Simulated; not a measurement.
## I(V) of Au(100) / 1 layer MgO / Ag(100)

How does Au(100) / 1 layer MgO / Ag(100) conduct as the bias rises, and where does the voltage fall?

Program: an electronic-structure code. Level of theory: plane-wave DFT, PBE+D3(BJ), PAW files; relaxation of a short slab with its lowest layers held; PAW set soft_1, in the first sound run; inputs show where later runs differ. Results are calculated unless marked as measured.

**1. Set-up**

The cell holds 10 atoms: 4 Au, 1 O, 1 Mg and 4 Ag. Cell: a = 2.884 Å, b = 2.884 Å, c = 33.071 Å, α = 90.0°, β = 90.0°, γ = 90.0°. It derives from MgO and Ag and Au. Vacuum lies along c.

**2. Relaxation of a short slab**

The distances at the junction aren't known in advance. A short slab of four layers a side finds them cheaply; its lowest layers are held. D3(BJ) dispersion is added in case the barrier binds weakly; it also acts between the metal's atoms, where it tends to overbind.

The input, input.yaml:

```yaml
crystal:
  lattice:
    - [2.8837582304, 0.0, 0.0]
    - [0.0, 2.8837582304, 0.0]
    - [0.0, 0.0, 33.0705947839]
  atoms:
    - { symbol: Au, position: [0.5, 0.5, 0.1814300601] }
    - { symbol: Au, position: [0.0, 0.0, 0.243089822] }
    - { symbol: Au, position: [0.5, 0.5, 0.3047495839] }
    - { symbol: Au, position: [0.0, 0.0, 0.3664093458] }
    - { symbol: O, position: [0.0, 0.0, 0.4541005415] }
    - { symbol: Mg, position: [0.5, 0.5, 0.4541005415] }
    - { symbol: Ag, position: [0.0, 0.0, 0.5417917373] }
    - { symbol: Ag, position: [0.5, 0.5, 0.6038127948] }
    - { symbol: Ag, position: [0.0, 0.0, 0.6658338523] }
    - { symbol: Ag, position: [0.5, 0.5, 0.7278549098] }
kpoints:
  mp_grid: { grid: [9, 9, 1] }
hamiltonian:
  xc: pbe
  dispersion: d3bj
  pseudopotentials: { kind: paw, paw: { folder: soft_1 } }
scf:
  occupations: { method: fermi_dirac, width: 0.1 }
relax:
  f_tol: 0.03
  max_steps: 80
  constraints: [{ sites: [0, 1] }]
output:
  write_potential: true
  write_density: true
  volumetric_format: npy
```

Started as:

```
$ dft run input.yaml --threads 4 --pin off --max-ram 15360MiB --backend cpu --events-out ev --progress --plain --runs-dir out
```

Numbers of over 12 decimals in the logs are rounded to 6 here.

The program printed:

```text
Engine: dft, aarch64-unknown-linux-gnu
Pseudopotentials: kind: paw
Pseudopotential: Au, paw, valence charge 19, recommended cutoff 420 eV (normal), soft_1/Au.paw
Pseudopotential: O, paw, valence charge 6, recommended cutoff 420 eV (normal), soft_1/O.paw
Pseudopotential: Mg, paw, valence charge 10, recommended cutoff 420 eV (normal), soft_1/Mg.paw
Pseudopotential: Ag, paw, valence charge 19, recommended cutoff 420 eV (normal), soft_1/Ag.paw
Functional definition: PBE
  parameter kappa = 0.804
  parameter beta = 0.066725
  exchange = pbe_x(kappa = kappa, mu = beta*pi^2/3)
  correlation = pbe_c(beta = beta)
Crystal: 10 atoms, lattice volume = 275.017 Å³
Basis set: ecut = 420 eV, 5339 PW (Γ), exchange–correlation on 40×40×450 points (8 copies of the dense FFT grid, shifted against one another)
Bands: 101, of which v1, the nominal top of the filled ones, is band 84 counted from 1 (83 counted from 0)
Symmetry: 8 space group operations
Space group: P4mm (ITA 99), of the structure as read, at distance tolerance 6.5e-5 Å
k-points: 15 of 81
Non-local potential: Au, projectors of the file, l = 0: 3, l = 1: 2, l = 2: 2, l = 3: 1
Non-local potential: O, projectors of the file, l = 0: 2, l = 1: 2, l = 2: 1
Non-local potential: Mg, projectors of the file, l = 0: 3, l = 1: 2, l = 2: 1
Non-local potential: Ag, projectors of the file, l = 0: 3, l = 1: 2, l = 2: 2, l = 3: 1
PAW form: soft (Blöchl's): semilocal exchange-correlation on the pseudo side does not see the compensation charge
PAW one-centre angular grid: Au, 590 points (default); XC on 64 Gauss nodes
PAW one-centre angular grid: O, 110 points (default); XC on 64 Gauss nodes
PAW one-centre angular grid: Mg, 110 points (default); XC on 64 Gauss nodes
PAW one-centre angular grid: Ag, 590 points (default); XC on 64 Gauss nodes
Initial density: superposition of atomic densities (neutral atoms: chi_scale 0, normalization atom)
Initial wavefunctions: pseudopotential atomic-orbital guess
Functional: x = pbe(κ = 0.804, μ = 0.219515), c = pbe(β = 0.066725)
SCF iter   1: F=—  HF=-85468.907272 eV  |F-HF|=—  |Δ(HF+E_count)|=         —  Δρ=7.41e-2  dr2=2.89e1  ethr=3.10e-3  ⟨swp⟩=6.5  Hψ=5998  notcnv=0  defer=36
preconditioner: auto → LDOS  [metal: Δε(μ)=0.047 eV  Ē_g=9.352 eV  σ=0.100 eV  W_gap=0.12  n_scr=78 (ndim 8)  ℏωp=21.9 eV  f_vac=0.366  D(μ)=3.08/eV (n_scr^D=14)  β→1.0]
SCF iter   2: F=—  HF=-85468.207223 eV  |F-HF|=—  |Δ(HF+E_count)|=   7.00e-1  Δρ=8.85e-2  dr2=2.33e1  ethr=3.10e-3  ⟨swp⟩=3.9  Hψ=3579  notcnv=0  defer=112
SCF iter   3: F=—  HF=-85463.965373 eV  |F-HF|=—  |Δ(HF+E_count)|=    4.24e0  Δρ=8.75e-3  dr2=9.09e-1  ethr=3.10e-3  ⟨swp⟩=2.7  Hψ=2947  notcnv=0  defer=106
SCF iter   4: F=—  HF=-85463.843544 eV  |F-HF|=—  |Δ(HF+E_count)|=   1.22e-1  Δρ=5.25e-3  dr2=1.21e-1  ethr=5.41e-4  ⟨swp⟩=2.2  Hψ=2192  notcnv=0  defer=113
SCF iter   5: F=—  HF=-85463.821567 eV  |F-HF|=—  |Δ(HF+E_count)|=   2.20e-2  Δρ=1.80e-3  dr2=8.26e-3  ethr=7.19e-5  ⟨swp⟩=2.0  Hψ=2302  notcnv=0  defer=111
SCF iter   6: F=—  HF=-85463.819702 eV  |F-HF|=—  |Δ(HF+E_count)|=   1.86e-3  Δρ=5.46e-4  dr2=8.43e-4  ethr=4.91e-6  ⟨swp⟩=2.3  Hψ=2663  notcnv=0  defer=111
SCF iter   7: F=—  HF=-85463.819776 eV  |F-HF|=—  |Δ(HF+E_count)|=   7.41e-5  Δρ=1.94e-4  dr2=1.46e-4  ethr=5.02e-7  ⟨swp⟩=2.3  Hψ=2360  notcnv=0  defer=111
SCF iter   8: F=-85463.819792 eV  HF=-85463.819806 eV  |F-HF|=1.41e-5  |Δ(HF+E_count)|=   3.00e-5  Δρ=4.34e-5  dr2=2.04e-5  ethr=1.34e-8  ⟨swp⟩=11.0  Hψ=13295  notcnv=0
SCF 1 converged in 8 iterations: F = -85463.819792 eV  dr2 = 2.04e-5
  greatest PAW one-centre occupation: 1.001 electrons in one spin orbital (limit 2), on the Ag atom at site 7 (counted from 0), in its partial waves of l = 0
relax step   1: F+E_penalty+E_count = -85463.81979171 eV  Δ(F+E_penalty+E_count) = +0.000e0 eV  max|allowed force component| = 4.309e-1 eV/Å  Δτ_max = 0.0000 Å  (8 SCF iters, dr2 threshold 2.25e-5 eV, accepted)
Initial density: handed on by an earlier stage of this run
Initial wavefunctions: those handed on with the density
iter 1 solved again at ethr=1.27e-4 eV; its pass at ethr=3.10e-3 eV (dr2=2.14e-1 eV) is discarded
SCF iter   1: F=—  HF=-85463.949157 eV  |F-HF|=—  |Δ(HF+E_count)|=         —  Δρ=6.06e-3  dr2=2.08e-1  ethr=1.27e-4  ⟨swp⟩=1.5  Hψ=5456  notcnv=0  defer=108
preconditioner: auto → LDOS  [metal: Δε(μ)=0.137 eV  Ē_g=9.609 eV  σ=0.100 eV  W_gap=0.33  n_scr=78 (ndim 8)  ℏωp=21.9 eV  f_vac=0.365  D(μ)=1.97/eV (n_scr^D=10)  β→1.0]
SCF iter   2: F=—  HF=-85463.947387 eV  |F-HF|=—  |Δ(HF+E_count)|=   1.77e-3  Δρ=4.56e-3  dr2=1.75e-1  ethr=1.24e-4  ⟨swp⟩=2.0  Hψ=2579  notcnv=0  defer=108
SCF iter   3: F=—  HF=-85463.914607 eV  |F-HF|=—  |Δ(HF+E_count)|=   3.28e-2  Δρ=1.11e-3  dr2=5.84e-3  ethr=1.04e-4  ⟨swp⟩=2.0  Hψ=2805  notcnv=0  defer=111
SCF iter   4: F=—  HF=-85463.913156 eV  |F-HF|=—  |Δ(HF+E_count)|=   1.45e-3  Δρ=3.48e-4  dr2=4.84e-4  ethr=3.48e-6  ⟨swp⟩=3.0  Hψ=2917  notcnv=0  defer=112
SCF iter   5: F=—  HF=-85463.913087 eV  |F-HF|=—  |Δ(HF+E_count)|=   6.92e-5  Δρ=8.64e-5  dr2=4.26e-5  ethr=2.88e-7  ⟨swp⟩=2.5  Hψ=2163  notcnv=0  defer=112
SCF iter   6: F=-85463.913082 eV  HF=-85463.913085 eV  |F-HF|=3.02e-6  |Δ(HF+E_count)|=   1.56e-6  Δρ=3.20e-5  dr2=4.61e-6  ethr=6.91e-9  ⟨swp⟩=12.0  Hψ=14352  notcnv=0
SCF 2 converged in 6 iterations: F = -85463.913082 eV  dr2 = 4.61e-6
relax step   2: F+E_penalty+E_count = -85463.91308231 eV  Δ(F+E_penalty+E_count) = -9.329e-2 eV  max|allowed force component| = 3.607e-1 eV/Å  Δτ_max = 0.1949 Å  (6 SCF iters, dr2 threshold 1.16e-5 eV, accepted)
SCF iter   1: F=—  HF=-85464.017228 eV  |F-HF|=—  |Δ(HF+E_count)|=         —  Δρ=6.11e-3  dr2=1.52e-1  ethr=1.87e-3  ⟨swp⟩=5.9  Hψ=3785  notcnv=0  defer=89
preconditioner: auto → LDOS  [metal: Δε(μ)=0.152 eV  Ē_g=9.631 eV  σ=0.100 eV  W_gap=0.36  n_scr=78 (ndim 8)  ℏωp=21.9 eV  f_vac=0.371  D(μ)=1.85/eV (n_scr^D=10)  β→1.0]
SCF iter   2: F=—  HF=-85464.005976 eV  |F-HF|=—  |Δ(HF+E_count)|=   1.13e-2  Δρ=5.34e-3  dr2=1.41e-1  ethr=9.07e-5  ⟨swp⟩=2.7  Hψ=2980  notcnv=0  defer=109
SCF iter   3: F=—  HF=-85463.975412 eV  |F-HF|=—  |Δ(HF+E_count)|=   3.06e-2  Δρ=1.31e-3  dr2=5.25e-3  ethr=8.41e-5  ⟨swp⟩=2.1  Hψ=2385  notcnv=0  defer=109
SCF iter   4: F=—  HF=-85463.974443 eV  |F-HF|=—  |Δ(HF+E_count)|=   9.70e-4  Δρ=8.83e-4  dr2=1.93e-3  ethr=3.12e-6  ⟨swp⟩=2.9  Hψ=3055  notcnv=0  defer=106
SCF iter   5: F=—  HF=-85463.974024 eV  |F-HF|=—  |Δ(HF+E_count)|=   4.18e-4  Δρ=3.75e-4  dr2=3.59e-4  ethr=1.15e-6  ⟨swp⟩=2.0  Hψ=2198  notcnv=0  defer=106
SCF iter   6: F=—  HF=-85463.973935 eV  |F-HF|=—  |Δ(HF+E_count)|=   8.89e-5  Δρ=1.01e-4  dr2=2.59e-5  ethr=2.14e-7  ⟨swp⟩=2.0  Hψ=2527  notcnv=0  defer=106
SCF iter   7: F=-85463.973928 eV  HF=-85463.973928 eV  |F-HF|=5.92e-7  |Δ(HF+E_count)|=   6.83e-6  Δρ=1.93e-5  dr2=1.01e-6  ethr=4.84e-9  ⟨swp⟩=12.1  Hψ=13890  notcnv=0
SCF 3 converged in 7 iterations: F = -85463.973928 eV  dr2 = 1.01e-6
relax step   3: F+E_penalty+E_count = -85463.97392786 eV  Δ(F+E_penalty+E_count) = -6.085e-2 eV  max|allowed force component| = 2.608e-1 eV/Å  Δτ_max = 0.1904 Å  (7 SCF iters, dr2 threshold 8.13e-6 eV, accepted)
[...]
relax step   4: F+E_penalty+E_count = -85464.01989755 eV  Δ(F+E_penalty+E_count) = -4.597e-2 eV  max|allowed force component| = 6.560e-2 eV/Å  Δτ_max = 0.1919 Å  (6 SCF iters, dr2 threshold 3.56e-5 eV, accepted)
[...]
relax step   5: F+E_penalty+E_count = -85464.03065508 eV  Δ(F+E_penalty+E_count) = -1.076e-2 eV  max|allowed force component| = 4.052e-2 eV/Å  Δτ_max = 0.1751 Å  (8 SCF iters, accepted)
SCF iter   1: F=—  HF=-85464.032403 eV  |F-HF|=—  |Δ(HF+E_count)|=         —  Δρ=9.63e-4  dr2=3.20e-3  ethr=1.63e-5  ⟨swp⟩=3.2  Hψ=2978  notcnv=0  defer=108
preconditioner: auto → LDOS  [metal: Δε(μ)=0.144 eV  Ē_g=9.746 eV  σ=0.100 eV  W_gap=0.33  n_scr=78 (ndim 8)  ℏωp=21.9 eV  f_vac=0.383  D(μ)=1.85/eV (n_scr^D=10)  β→1.0]
SCF iter   2: F=—  HF=-85464.032304 eV  |F-HF|=—  |Δ(HF+E_count)|=   9.89e-5  Δρ=7.81e-4  dr2=3.50e-3  ethr=1.90e-6  ⟨swp⟩=2.5  Hψ=2705  notcnv=0  defer=108
SCF iter   3: F=—  HF=-85464.031448 eV  |F-HF|=—  |Δ(HF+E_count)|=   8.56e-4  Δρ=1.73e-4  dr2=1.05e-4  ethr=1.90e-6  ⟨swp⟩=2.0  Hψ=2108  notcnv=0  defer=108
SCF iter   4: F=—  HF=-85464.031423 eV  |F-HF|=—  |Δ(HF+E_count)|=   2.47e-5  Δρ=8.17e-5  dr2=2.02e-5  ethr=6.26e-8  ⟨swp⟩=3.0  Hψ=3108  notcnv=0  defer=108
SCF iter   5: F=—  HF=-85464.031203 eV  |F-HF|=—  |Δ(HF+E_count)|=   2.20e-4  Δρ=1.86e-5  dr2=1.45e-6  ethr=1.20e-8  ⟨swp⟩=2.0  Hψ=2561  notcnv=0  defer=108
SCF iter   6: F=—  HF=-85464.031203 eV  |F-HF|=—  |Δ(HF+E_count)|=   1.27e-7  Δρ=8.35e-6  dr2=1.83e-7  ethr=8.64e-10  ⟨swp⟩=2.0  Hψ=2368  notcnv=0  defer=108
SCF iter   7: F=-85464.031203 eV  HF=-85464.031203 eV  |F-HF|=5.21e-9  |Δ(HF+E_count)|=   8.35e-9  Δρ=1.55e-6  dr2=8.51e-9  ethr=5.95e-11  ⟨swp⟩=10.2  Hψ=10572  notcnv=0
SCF 6 converged in 7 iterations: F = -85464.031203 eV  dr2 = 8.51e-9
relax step   6: F+E_penalty+E_count = -85464.03120320 eV  Δ(F+E_penalty+E_count) = -5.481e-4 eV  max|allowed force component| = 1.239e-2 eV/Å  Δτ_max = 0.0224 Å  (7 SCF iters, accepted)
NSCF: frozen V_eff on 15 k-points
the band table was solved once a step of the walk had ended and its energy, with any forces and stress, was formed, with the checks that follow a solve (8002 applications of the Hamiltonian). They found nothing against the state; the energy, forces and stress were not computed again (output.eigenvalues in the input reference)
WARN: The input density's exchange-correlation potential varies sharply where the density is thin. Do not read a vacuum level from v_tot or v_xc, or from such a field of the output density. On a cell that repeats whose density bears no net charge and no dipole along the vacuum's axis use v_es (v_loc + v_h of the components); under efield.dipole_correction with no amplitude use v_es + v_field, which holds any external [...]
SCF converged after 7 iterations
Free energy (F): -85464.031203 eV
Harris-Foulkes:  -85464.031203 eV  (|F-HF|=5.21e-9)
Internal energy: -85463.967259 eV  (E = F + TS)
E sigma→0 (E₀):  -85463.999231 eV
Entropy (-TS):   -0.063944 eV (-6.394 meV/atom)
Fermi energy:    8.056458 eV
--- Per-component energies (eV) ---
  E_band       = -3728.982508
  E_kinetic    = 4423.996714
  E_local      = -278690.908336  (includes V_loc(G=0)·N_el)
  E_nonlocal   = 766.877282
  E_hartree    = 137710.854819
  E_xc         = -1594.999169
  E_vxc        = -1975.757674  (∫ρ·V_xc dr)
  E_paw        = -55213.284057  (= ΣΔE_a)
  E_vpaw       = -3674.915567  (= ΣTr[D̂ρ^β])
  E_aug_tail   = 0.008907  (compensation charges beyond the density's cutoff)
  E_ewald      = 107138.137098
  E_disp       = -4.650516  (pairwise vdW)
  E_smearing   = -0.063944  (= −TS)
  E_closure    = 0.000000  (closes the sum)
  Σ components = -85464.031203   (vs F -85464.031203, Δ=0.00e0)
--- Forces (eV/Å), atoms counted from 1 ---
  atom   1  Au     0.00000000     0.00000000    -0.15197112
  atom   2  Au     0.00000000     0.00000000     0.15630235
  atom   3  Au     0.00000000     0.00000000    -0.01138358
  atom   4  Au    -0.00000000     0.00000000     0.01238853
  atom   5  O      0.00000000     0.00000000    -0.01184369
  atom   6  Mg     0.00000000     0.00000000     0.00545699
  atom   7  Ag     0.00000000     0.00000000    -0.00545588
  atom   8  Ag    -0.00000000     0.00000000     0.00564563
  atom   9  Ag    -0.00000000     0.00000000    -0.00005751
  atom  10  Ag    -0.00000000     0.00000000     0.00101466
  max |Σ_I F_I| component: 9.64e-5 eV/Å
--- Band table (eV; the first three rows and the last of 15) ---
  k-point 0: bands = [... 80 lower, 5.6813, 5.9825, 5.9886, 6.3014, 6.3494, 6.3494, 7.2581, 8.5465, ... 13 higher]
  k-point 1: bands = [... 80 lower, 5.7629, 5.8919, 6.0421, 6.1742, 6.4006, 6.5927, 7.8003, 8.9563, ... 13 higher]
  k-point 2: bands = [... 80 lower, 5.6005, 5.7726, 6.1392, 6.3564, 6.5410, 7.3041, 8.8414, 9.7979, ... 13 higher]
  k-point 14: bands = [... 80 lower, 9.2155, 9.5780, 10.6397, 10.7545, 10.9923, 11.3052, 12.4423, 12.4932, ... 13 higher]
--- Relaxed structure (6 steps of the walk, 6 accepted, 0 SCFs on fresh bases) ---
  F+E_penalty+E_count = -85464.03120320 eV   max|allowed force component| = 1.239e-2 eV/Å
  atoms:
    - { symbol: Au, position: [0.500000, 0.500000, 0.181430] }
    - { symbol: Au, position: [0.0, 0.0, 0.243090] }
    - { symbol: Au, position: [0.500000, 0.500000, 0.305977] }
    - { symbol: Au, position: [0, 0.0, 0.368932] }
    - { symbol: O, position: [0, 0.0, 0.452223] }
    - { symbol: Mg, position: [0.500000, 0.500000, 0.444270] }
    - { symbol: Ag, position: [0, 0.0, 0.524051] }
    - { symbol: Ag, position: [0.500000, 0.500000, 0.585404] }
    - { symbol: Ag, position: [0, 0.0, 0.647899] }
    - { symbol: Ag, position: [0.500000, 0.500000, 0.709495] }
```

It took 68 s on 4 threads of Arm Neoverse V1, shared host; peak memory 1 GiB; 4.5 min of CPU time.

Step by step:

```csv
step,energy less that of the first step (eV),largest force component (eV/Å)
1,0.0000,0.4309
2,-0.0933,0.3607
3,-0.1541,0.2608
4,-0.2001,0.0656
5,-0.2109,0.0405
6,-0.2114,0.0124
```

The run keeps the 8 symmetry operations that it works with, so distortions that break them were not tested.

The atoms that moved most (Å):

```csv
atom,dx,dy,dz,length
Ag8,0.000,0.000,-0.609,0.609
Ag10,0.000,0.000,-0.607,0.607
Ag9,0.000,0.000,-0.593,0.593
Ag7,0.000,0.000,-0.587,0.587
Mg6,0.000,0.000,-0.325,0.325
Au4,0.000,0.000,0.083,0.083
O5,0.000,0.000,-0.062,0.062
Au3,0.000,0.000,0.041,0.041
```

This step gave:

| Item | Value |
| --- | --- |
| free energy | -85464.0312 eV |
| energy at zero smearing | -85463.9992 eV |
| Fermi energy | 8.056 eV |

One spacing between layers goes from 2.90 Å at the start to 2.38 Å. The largest force component on a free atom ends at 0.012 eV/Å, under the tolerance of 0.03, after 6 steps.

[end of part 1 of 2]

[Logs are printed without paths, hosts, clocks, repeated set-up lines and the standing remarks that a program may print on its own settings, such as how far it seeks lower states.]

[Hosts, paths, dates, database ids (printed as entryN), source tags and the programs' standing remarks are cut or masked in the printed files.]
